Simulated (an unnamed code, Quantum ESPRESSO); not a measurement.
# Evanescent states of KTaO3, cubic perovskite type, lattice constant set to 3.851 Å, part 2 of 4

Aim: how fast states decay in the gap of KTaO3, cubic perovskite type, lattice constant set to 3.851 Å.

Quantum ESPRESSO 7.5; plane-wave DFT, LDA, JTH PAW pseudopotentials; cross-check by the unnamed code with PAW datasets.

So far. Step 2 (Ground state): The run needed 14 iterations to bring the estimated error under 1e-09 Ry.

**3. Complex bands with pwcond.x**

Level of this step: complex band structure by pwcond; plane-wave DFT, LDA, JTH PAW pseudopotentials (Quantum ESPRESSO).

ikind = 0 solves one period of the crystal for all kz, real and complex, at each energy and k across. ewind and epsproj trim the two-dimensional plane-wave basis; nz1 sets the subslabs.

File cbs.in:

```
&inputcond
  outdir = './out'
  prefixl = 'scf'
  band_file = 'cbs'
  ikind = 0
  ewind = 4.0
  epsproj = 1e-05
  nz1 = 7
  energy0 = 4.93
  denergy = -0.17
/
4
  0.00000000 0.00000000 1.00000000
  0.50000000 0.00000000 1.00000000
  0.50000000 0.50000000 1.00000000
  0.25000000 0.00000000 1.00000000
42
```

The run is started by

```bash
> OMP_NUM_THREADS=1 mpirun -n 2 pwcond.x -in cbs.in > cbs.out
```

Output:

```text
[banner, memory and clock lines left out]
Program PWCOND v.7.5 starts

          URL

     ./out/scf.save/
     file K.LDA_PW-JTH.UPF: wavefunction(s)  3S 4S 3P 4P 0D renormalized
     file O.LDA_PW-JTH.UPF: wavefunction(s)  0S 2P 0P renormalized
     file Ta.LDA_PW-JTH.UPF: wavefunction(s)  5S 6S 5P 6P 5D 0D renormalized

     IMPORTANT: XC functional enforced from input :
     Exchange-correlation= PW
                           (   1   4   0   0   0   0   0)
     Any further DFT definition will be discarded
     Please, verify this is what you really want

     Check: negative core charge=   -0.000003
     Reading collected, re-writing distributed wavefunctions

===== INPUT FILE containing the left lead =====

     GEOMETRY:

     lattice parameter (alat)  =       7.2773  a.u.
     the volume                =     385.4048 (a.u.)^3
     the cross section         =      52.9596 (a.u.)^2
     l of the unit cell        =       1.0000 (alat)
     number of atoms/cell      =            5
     number of atomic types    =            3

     crystal axes: (cart. coord. in units of alat)
               a(1) = (  1.0000  0.0000  0.0000 )
               a(2) = (  0.0000  1.0000  0.0000 )
               a(3) = (  0.0000  0.0000  1.0000 )

   Cartesian axes

     site n.     atom                  positions (alat units)
          1        K      tau(  1)=(  0.0000  0.0000  1.0000  )
          2        O      tau(  2)=(  0.5000  0.5000  1.0000  )
          3        Ta     tau(  3)=(  0.5000  0.5000  0.5000  )
          4        O      tau(  4)=(  0.5000  0.0000  0.5000  )
          5        O      tau(  5)=(  0.0000  0.5000  0.5000  )

     nr1s                      =           32
     nr2s                      =           32
     nr3s                      =           32
     nr1sx                     =           32
     nr2sx                     =           32
     nr3sx                     =           32
     nr1                       =           45
     nr2                       =           45
     nr3                       =           45
     nr1x                      =           45
     nr2x                      =           45
     nr3x                      =           45

 _______________________________
  Radii of nonlocal spheres:

     type       ibeta     ang. mom.          radius (alat units)
       K          1         0                    0.2925
       K          2         0                    0.2925
       K          3         1                    0.2925
       K          4         1                    0.2925
       K          5         2                    0.2925
       O          1         0                    0.1941
       O          2         0                    0.1941
       O          3         1                    0.1941
       O          4         1                    0.1941
       Ta         1         0                    0.3287
       Ta         2         0                    0.3287
       Ta         3         1                    0.3287
       Ta         4         1                    0.3287
       Ta         5         2                    0.3287
       Ta         6         2                    0.3287
----- General information -----

----- Complex band structure calculation -----

     nrx                       =           32
     nry                       =           32
     nz1                       =            7

     energy0               =         4.9E+00
     denergy               =        -1.7E-01
     nenergy               =         42
     ecut2d                =         4.5E+01
     ewind                 =         4.0E+00
     epsproj               =         1.0E-05

     number of k_|| points=    4
                       cryst. coord.
        k(    1) = (   0.0000000   0.0000000), wk =   0.2500000
        k(    2) = (   0.5000000   0.0000000), wk =   0.2500000
        k(    3) = (   0.5000000   0.5000000), wk =   0.2500000
        k(    4) = (   0.2500000   0.0000000), wk =   0.2500000
----- Information about left lead -----

     nocros                   =           21
     noins                    =           34
     norb                     =           76
     norbf                    =           76
     nrz                      =           32

      iorb      type   ibeta   ang. mom.   m       position (alat)
        1        1       1        0        1   taunew(   1)=(  0.0000  0.0000  0.0000)
        2        1       2        0        1   taunew(   2)=(  0.0000  0.0000  0.0000)
        3        1       3        1        1   taunew(   3)=(  0.0000  0.0000  0.0000)
        4        1       3        1        2   taunew(   4)=(  0.0000  0.0000  0.0000)
        5        1       3        1        3   taunew(   5)=(  0.0000  0.0000  0.0000)
        6        1       4        1        1   taunew(   6)=(  0.0000  0.0000  0.0000)
        7        1       4        1        2   taunew(   7)=(  0.0000  0.0000  0.0000)
        8        1       4        1        3   taunew(   8)=(  0.0000  0.0000  0.0000)
        9        1       5        2        1   taunew(   9)=(  0.0000  0.0000  0.0000)
       10        1       5        2        2   taunew(  10)=(  0.0000  0.0000  0.0000)
       11        1       5        2        3   taunew(  11)=(  0.0000  0.0000  0.0000)
       12        1       5        2        4   taunew(  12)=(  0.0000  0.0000  0.0000)
       13        1       5        2        5   taunew(  13)=(  0.0000  0.0000  0.0000)
       14        2       1        0        1   taunew(  14)=(  0.5000  0.5000  0.0000)
       15        2       2        0        1   taunew(  15)=(  0.5000  0.5000  0.0000)
       16        2       3        1        1   taunew(  16)=(  0.5000  0.5000  0.0000)
       17        2       3        1        2   taunew(  17)=(  0.5000  0.5000  0.0000)
       18        2       3        1        3   taunew(  18)=(  0.5000  0.5000  0.0000)
       19        2       4        1        1   taunew(  19)=(  0.5000  0.5000  0.0000)
       20        2       4        1        2   taunew(  20)=(  0.5000  0.5000  0.0000)
       21        2       4        1        3   taunew(  21)=(  0.5000  0.5000  0.0000)
       22        3       1        0        1   taunew(  22)=(  0.5000  0.5000  0.5000)
       23        3       2        0        1   taunew(  23)=(  0.5000  0.5000  0.5000)
       24        3       3        1        1   taunew(  24)=(  0.5000  0.5000  0.5000)
       25        3       3        1        2   taunew(  25)=(  0.5000  0.5000  0.5000)
       26        3       3        1        3   taunew(  26)=(  0.5000  0.5000  0.5000)
       27        3       4        1        1   taunew(  27)=(  0.5000  0.5000  0.5000)
[...]
43        2       3        1        2   taunew(  43)=(  0.5000  0.0000  0.5000)
       44        2       3        1        3   taunew(  44)=(  0.5000  0.0000  0.5000)
       45        2       4        1        1   taunew(  45)=(  0.5000  0.0000  0.5000)
       46        2       4        1        2   taunew(  46)=(  0.5000  0.0000  0.5000)
       47        2       4        1        3   taunew(  47)=(  0.5000  0.0000  0.5000)
       48        2       1        0        1   taunew(  48)=(  0.0000  0.5000  0.5000)
       49        2       2        0        1   taunew(  49)=(  0.0000  0.5000  0.5000)
       50        2       3        1        1   taunew(  50)=(  0.0000  0.5000  0.5000)
       51        2       3        1        2   taunew(  51)=(  0.0000  0.5000  0.5000)
       52        2       3        1        3   taunew(  52)=(  0.0000  0.5000  0.5000)
       53        2       4        1        1   taunew(  53)=(  0.0000  0.5000  0.5000)
       54        2       4        1        2   taunew(  54)=(  0.0000  0.5000  0.5000)
       55        2       4        1        3   taunew(  55)=(  0.0000  0.5000  0.5000)
       56        1       1        0        1   taunew(  56)=(  0.0000  0.0000  1.0000)
       57        1       2        0        1   taunew(  57)=(  0.0000  0.0000  1.0000)
       58        1       3        1        1   taunew(  58)=(  0.0000  0.0000  1.0000)
       59        1       3        1        2   taunew(  59)=(  0.0000  0.0000  1.0000)
       60        1       3        1        3   taunew(  60)=(  0.0000  0.0000  1.0000)
       61        1       4        1        1   taunew(  61)=(  0.0000  0.0000  1.0000)
       62        1       4        1        2   taunew(  62)=(  0.0000  0.0000  1.0000)
       63        1       4        1        3   taunew(  63)=(  0.0000  0.0000  1.0000)
       64        1       5        2        1   taunew(  64)=(  0.0000  0.0000  1.0000)
       65        1       5        2        2   taunew(  65)=(  0.0000  0.0000  1.0000)
       66        1       5        2        3   taunew(  66)=(  0.0000  0.0000  1.0000)
       67        1       5        2        4   taunew(  67)=(  0.0000  0.0000  1.0000)
       68        1       5        2        5   taunew(  68)=(  0.0000  0.0000  1.0000)
       69        2       1        0        1   taunew(  69)=(  0.5000  0.5000  1.0000)
       70        2       2        0        1   taunew(  70)=(  0.5000  0.5000  1.0000)
       71        2       3        1        1   taunew(  71)=(  0.5000  0.5000  1.0000)
       72        2       3        1        2   taunew(  72)=(  0.5000  0.5000  1.0000)
       73        2       3        1        3   taunew(  73)=(  0.5000  0.5000  1.0000)
       74        2       4        1        1   taunew(  74)=(  0.5000  0.5000  1.0000)
       75        2       4        1        2   taunew(  75)=(  0.5000  0.5000  1.0000)
       76        2       4        1        3   taunew(  76)=(  0.5000  0.5000  1.0000)
    k slab    z(k)  z(k+1)     crossing(iorb=1,norb)
    1   0.0000 0.0312 0.0312   1111111111111111111110000000000000000000000000000000000000000000000000000000
    2   0.0312 0.0625 0.0312   1111111111111111111110000000000000000000000000000000000000000000000000000000
    3   0.0625 0.0938 0.0312   1111111111111111111110000000000000000000000000000000000000000000000000000000
    4   0.0938 0.1250 0.0312   1111111111111111111110000000000000000000000000000000000000000000000000000000
    5   0.1250 0.1562 0.0312   1111111111111111111110000000000000000000000000000000000000000000000000000000
    6   0.1562 0.1875 0.0312   1111111111111111111111111111111111111110000000000000000000000000000000000000
    7   0.1875 0.2188 0.0312   1111111111111111111111111111111111111110000000000000000000000000000000000000
    8   0.2188 0.2500 0.0312   1111111111111000000001111111111111111110000000000000000000000000000000000000
    9   0.2500 0.2812 0.0312   1111111111111000000001111111111111111110000000000000000000000000000000000000
   10   0.2812 0.3125 0.0312   1111111111111000000001111111111111111111111111111111111000000000000000000000
   11   0.3125 0.3438 0.0312   0000000000000000000001111111111111111111111111111111111000000000000000000000
   12   0.3438 0.3750 0.0312   0000000000000000000001111111111111111111111111111111111000000000000000000000
   13   0.3750 0.4062 0.0312   0000000000000000000001111111111111111111111111111111111000000000000000000000
   14   0.4062 0.4375 0.0312   0000000000000000000001111111111111111111111111111111111000000000000000000000
   15   0.4375 0.4688 0.0312   0000000000000000000001111111111111111111111111111111111000000000000000000000
   16   0.4688 0.5000 0.0312   0000000000000000000001111111111111111111111111111111111000000000000000000000
   17   0.5000 0.5312 0.0312   0000000000000000000001111111111111111111111111111111111000000000000000000000
   18   0.5312 0.5625 0.0312   0000000000000000000001111111111111111111111111111111111000000000000000000000
   19   0.5625 0.5938 0.0312   0000000000000000000001111111111111111111111111111111111000000000000000000000
   20   0.5938 0.6250 0.0312   0000000000000000000001111111111111111111111111111111111000000000000000000000
   21   0.6250 0.6562 0.0312   0000000000000000000001111111111111111111111111111111111000000000000000000000
   22   0.6562 0.6875 0.0312   0000000000000000000001111111111111111111111111111111111000000000000000000000
   23   0.6875 0.7188 0.0312   0000000000000000000001111111111111111111111111111111111111111111111100000000
   24   0.7188 0.7500 0.0312   0000000000000000000001111111111111111110000000000000000111111111111100000000
   25   0.7500 0.7812 0.0312   0000000000000000000001111111111111111110000000000000000111111111111100000000
   26   0.7812 0.8125 0.0312   0000000000000000000001111111111111111110000000000000000111111111111111111111
   27   0.8125 0.8438 0.0312   0000000000000000000001111111111111111110000000000000000111111111111111111111
   28   0.8438 0.8750 0.0312   0000000000000000000000000000000000000000000000000000000111111111111111111111
   29   0.8750 0.9062 0.0312   0000000000000000000000000000000000000000000000000000000111111111111111111111
   30   0.9062 0.9375 0.0312   0000000000000000000000000000000000000000000000000000000111111111111111111111
   31   0.9375 0.9688 0.0312   0000000000000000000000000000000000000000000000000000000111111111111111111111
   32   0.9688 1.0000 0.0312   0000000000000000000000000000000000000000000000000000000111111111111111111111
 ngper, shell number =          185          28
 ngper, n2d =          185         120
---  E-Ef =    4.9300000  k =    0.0000000   0.0000000
---  ie =          1  ik =          1
 Nchannels of the left tip =            2
 Right moving states:
   k1(2pi/a)   k2(2pi/a)   E-Ef (eV)
   0.3468875  -0.0000000   4.9300000
   0.3468875  -0.0000000   4.9300000
 Left moving states:
   k1(2pi/a)   k2(2pi/a)   E-Ef (eV)
  -0.3468875  -0.0000000   4.9300000
  -0.3468875  -0.0000000   4.9300000

---  E-Ef =    4.7600000  k =    0.0000000   0.0000000
---  ie =          2  ik =          1
 Nchannels of the left tip =            2
 Right moving states:
   k1(2pi/a)   k2(2pi/a)   E-Ef (eV)
   0.3274869  -0.0000000   4.7600000
   0.3274869  -0.0000000   4.7600000
 Left moving states:
   k1(2pi/a)   k2(2pi/a)   E-Ef (eV)
  -0.3274869  -0.0000000   4.7600000
  -0.3274869  -0.0000000   4.7600000
[... further energies and points left out ...]
---  E-Ef =   -1.8700000  k =    0.2500000   0.0000000
---  ie =         41  ik =          4
 Nchannels of the left tip =            0
 Right moving states:
   k1(2pi/a)   k2(2pi/a)   E-Ef (eV)
 Left moving states:
   k1(2pi/a)   k2(2pi/a)   E-Ef (eV)

---  E-Ef =   -2.0400000  k =    0.2500000   0.0000000
---  ie =         42  ik =          4
 Nchannels of the left tip =            2
 Right moving states:
   k1(2pi/a)   k2(2pi/a)   E-Ef (eV)
  -0.0186618   0.0000000  -2.0400000
  -0.0535911   0.0000000  -2.0400000
 Left moving states:
   k1(2pi/a)   k2(2pi/a)   E-Ef (eV)
   0.0186618   0.0000000  -2.0400000
   0.0535911   0.0000000  -2.0400000

Note: The following floating-point exceptions are signalling: IEEE_UNDERFLOW_FLAG IEEE_DENORMAL
Note: The following floating-point exceptions are signalling: IEEE_UNDERFLOW_FLAG IEEE_DENORMAL
```

This step gave:

```
peak of the smallest κ at the zone centre : 0.236 Å⁻¹
energy of the peak at the zone centre     : 0.85 eV
peak of the smallest κ at (1/2, 0)        : 0.259 Å⁻¹
peak of the smallest κ at (1/4, 0)        : 0.248 Å⁻¹
```

K across = (0, 0) in the cell's reciprocal vectors; values within 0.0025 1/Å of each other count once, columns are sorted by size at each energy, a dash where no further value was kept. Im kz of the slowest decaying states against energy, zero at the highest filled level of the SCF mesh:

| energy (eV) | decay 1 (Å⁻¹) | decay 2 (Å⁻¹) | decay 3 (Å⁻¹) |
| --- | --- | --- | --- |
| -2.04 | 0.201 | 0.297 | 0.505 |
| -1.87 | 0.099 | 0.254 | 0.623 |
| -1.53 | 0.341 | 0.894 | 1.06 |
| -1.36 | 0.377 | 1.04 | 1.05 |
| -1.02 | 0.183 | 0.289 | 0.437 |
| -0.85 | 0.257 | 0.361 | 0.461 |
| -0.68 | 0.385 | 0.414 | 0.483 |
| -0.34 | 0.11 | 0.181 | 0.486 |
| -0.17 | 0.143 | 0.211 | 0.512 |
| 0.00 | 0.168 | 0.227 | 0.533 |
| 0.17 | 0.188 | 0.236 | 0.552 |
| 0.34 | 0.204 | 0.241 | 0.566 |
| 0.68 | 0.23 | 0.24 | 0.582 |
| 0.85 | 0.236 | 0.241 | 0.588 |
| 1.02 | 0.228 | 0.25 | 0.593 |
| 1.36 | 0.206 | 0.266 | 0.601 |
| 1.53 | 0.19 | 0.272 | 0.604 |
| 1.87 | 0.142 | 0.283 | 0.584 |
| 2.04 | 0.105 | 0.288 | 0.447 |
| 2.21 | 0.03 | 0.134 | 0.292 |
| 2.55 | 0.298 | 0.328 | 0.603 |
| 2.72 | 0.3 | 0.478 | 0.6 |
| 3.06 | 0.304 | 0.593 | 0.619 |
| 3.23 | 0.305 | 0.589 | 0.623 |
| 3.57 | 0.306 | 0.578 | 0.615 |
| 3.74 | 0.305 | 0.571 | 0.609 |
| 3.91 | 0.305 | 0.564 | 0.603 |
| 4.25 | 0.302 | 0.547 | 0.589 |
| 4.42 | 0.3 | 0.537 | 0.581 |
| 4.76 | 0.295 | 0.516 | 0.563 |
| 4.93 | 0.291 | 0.504 | 0.553 |

K across = (0, 0) in the cell's reciprocal vectors. Re kz of states that move upwards against energy, zero at the highest filled level of the SCF mesh:

| energy (eV) | channel 1 (Å⁻¹) | channel 2 (Å⁻¹) | channel 3 (Å⁻¹) | channel 4 (Å⁻¹) |
| --- | --- | --- | --- | --- |
| -2.04 | -0.484 | -0.421 | -0.421 | - |
| -1.53 | -0.374 | -0.308 | -0.206 | -0.206 |
| -1.02 | -0.183 | - | - | - |
| -0.51 | - | - | - | - |
| 0.00 | - | - | - | - |
| 0.51 | - | - | - | - |
| 1.02 | - | - | - | - |
| 1.36 | - | - | - | - |
| 1.87 | - | - | - | - |
| 2.38 | 0.101 | 0.101 | 0.532 | - |
| 2.89 | 0.221 | 0.221 | - | - |
| 3.40 | 0.311 | 0.311 | - | - |
| 3.91 | 0.393 | 0.393 | - | - |
| 4.42 | 0.476 | 0.476 | - | - |
| 4.93 | 0.566 | 0.566 | - | - |

K across = (1/2, 0) in the cell's reciprocal vectors; values within 0.0025 1/Å of each other count once, columns are sorted by size at each energy, a dash where no further value was kept. Table of Im kz of the slowest decaying states by energy, zero at the highest filled level of the SCF mesh:

| energy (eV) | decay 1 (Å⁻¹) | decay 2 (Å⁻¹) | decay 3 (Å⁻¹) |
| --- | --- | --- | --- |
| -2.04 | 0.16 | 0.319 | 0.36 |
| -1.87 | 0.045 | 0.295 | 0.505 |
| -1.53 | 0.126 | 0.259 | 0.671 |
| -1.36 | 0.309 | 0.497 | 0.694 |
| -1.02 | 0.473 | 0.694 | 0.731 |
| -0.85 | 0.527 | 0.747 | 0.76 |
| -0.68 | 0.088 | 0.126 | 0.572 |
| -0.34 | 0.16 | 0.215 | 0.644 |
| -0.17 | 0.182 | 0.235 | 0.674 |
| 0.00 | 0.131 | 0.201 | 0.249 |
| 0.17 | 0.216 | 0.257 | 0.28 |
| 0.34 | 0.229 | 0.262 | 0.398 |
| 0.68 | 0.251 | 0.263 | 0.585 |
| 0.85 | 0.259 | 0.596 | 0.818 |
| 1.02 | 0.253 | 0.269 | 0.604 |
| 1.36 | 0.234 | 0.282 | 0.615 |
| 1.53 | 0.221 | 0.288 | 0.618 |
| 1.87 | 0.183 | 0.298 | 0.62 |
| 2.04 | 0.157 | 0.302 | 0.62 |
| 2.21 | 0.122 | 0.306 | 0.619 |
| 2.55 | 0.312 | 0.613 | 0.857 |
| 2.72 | 0.314 | 0.609 | 0.857 |
| 3.06 | 0.318 | 0.599 | 0.854 |
| 3.23 | 0.319 | 0.592 | 0.852 |
| 3.57 | 0.32 | 0.576 | 0.847 |
| 3.74 | 0.32 | 0.567 | 0.844 |
| 3.91 | 0.32 | 0.557 | 0.841 |
| 4.25 | 0.318 | 0.532 | 0.833 |
| 4.42 | 0.316 | 0.518 | 0.828 |
| 4.76 | 0.312 | 0.484 | 0.818 |
| 4.93 | 0.309 | 0.463 | 0.812 |

K across = (1/2, 1/2) in the cell's reciprocal vectors; values within 0.0025 1/Å of each other count once, columns are sorted by size at each energy, a dash where no further value was kept. The Im kz of the slowest decaying states by energy, zero at the highest filled level of the SCF mesh:

| energy (eV) | decay 1 (Å⁻¹) | decay 2 (Å⁻¹) | decay 3 (Å⁻¹) |
| --- | --- | --- | --- |
| -2.04 | 0.193 | 0.649 | 1.25 |
| -1.70 | 0.114 | 0.68 | 1.25 |
| -1.36 | 0.047 | 0.707 | 1.25 |
| -1.02 | 0.133 | 0.73 | 1.19 |
| -0.68 | 0.178 | 0.751 | 1.06 |
| -0.34 | 0.211 | 0.769 | 0.85 |
| 0.00 | 0.024 | 0.079 | 0.237 |
| 0.34 | 0.257 | 0.28 | 0.797 |
| 0.68 | 0.275 | 0.391 | 0.808 |
| 1.02 | 0.289 | 0.473 | 0.818 |
| 1.36 | 0.301 | 0.542 | 0.825 |
| 1.53 | 0.306 | 0.573 | 0.829 |
| 1.87 | 0.315 | 0.63 | 0.834 |
| 2.21 | 0.322 | 0.68 | 0.837 |
| 2.55 | 0.327 | 0.723 | 0.839 |
| 2.89 | 0.331 | 0.759 | 0.839 |
| 3.23 | 0.334 | 0.786 | 0.838 |
| 3.57 | 0.335 | 0.806 | 0.835 |
| 3.91 | 0.335 | 0.73 | 0.82 |
| 4.25 | 0.334 | 0.632 | 0.825 |
| 4.59 | 0.332 | 0.541 | 0.817 |
| 4.93 | 0.328 | 0.446 | 0.808 |

K across = (1/4, 0) in the cell's reciprocal vectors; values within 0.0025 1/Å of each other count once, columns are sorted by size at each energy, a dash where no further value was kept. The Im kz of the slowest decaying states by energy, zero at the highest filled level of the SCF mesh:

| energy (eV) | decay 1 (Å⁻¹) | decay 2 (Å⁻¹) | decay 3 (Å⁻¹) |
| --- | --- | --- | --- |
| -2.04 | 0.151 | 0.366 | 0.551 |
| -1.70 | 0.048 | 0.11 | 0.227 |
| -1.36 | 0.334 | 0.538 | 0.668 |
| -1.02 | 0.51 | 0.581 | 0.662 |
| -0.68 | 0.061 | 0.082 | 0.378 |
| -0.34 | 0.151 | 0.201 | 0.384 |
| 0.00 | 0.195 | 0.238 | 0.448 |
| 0.34 | 0.225 | 0.252 | 0.481 |
| 0.68 | 0.248 | 0.252 | 0.5 |
| 1.02 | 0.242 | 0.266 | 0.51 |
| 1.36 | 0.221 | 0.281 | 0.514 |
| 1.53 | 0.206 | 0.287 | 0.514 |
| 1.87 | 0.164 | 0.298 | 0.509 |
| 2.21 | 0.087 | 0.307 | 0.5 |
| 2.55 | 0.314 | 0.485 | 0.82 |
| 2.89 | 0.322 | 0.464 | 0.822 |
| 3.23 | 0.34 | 0.429 | 0.821 |
| 3.57 | 0.302 | 0.516 | 0.753 |
| 3.91 | 0.138 | 0.3 | 0.386 |
| 4.25 | 0.305 | 0.373 | 0.556 |
| 4.59 | 0.304 | 0.559 | 0.628 |
| 4.93 | 0.3 | 0.557 | 0.73 |

(Part 2 of 4 ends here.)

[Logs are printed without paths, hosts, clocks, repeated set-up lines and the standing remarks that a program may print on its own settings, such as how far it seeks lower states.]

[Hosts, paths, dates, database ids (printed as entryN), source tags and the programs' standing remarks are cut or masked in the printed files.]

[Maps of the electrostatic potential energy from the unnamed code leave out the sawtooth potential of an applied field or a dipole correction, so their vacuum need not be flat; planar profiles and work functions include it.]
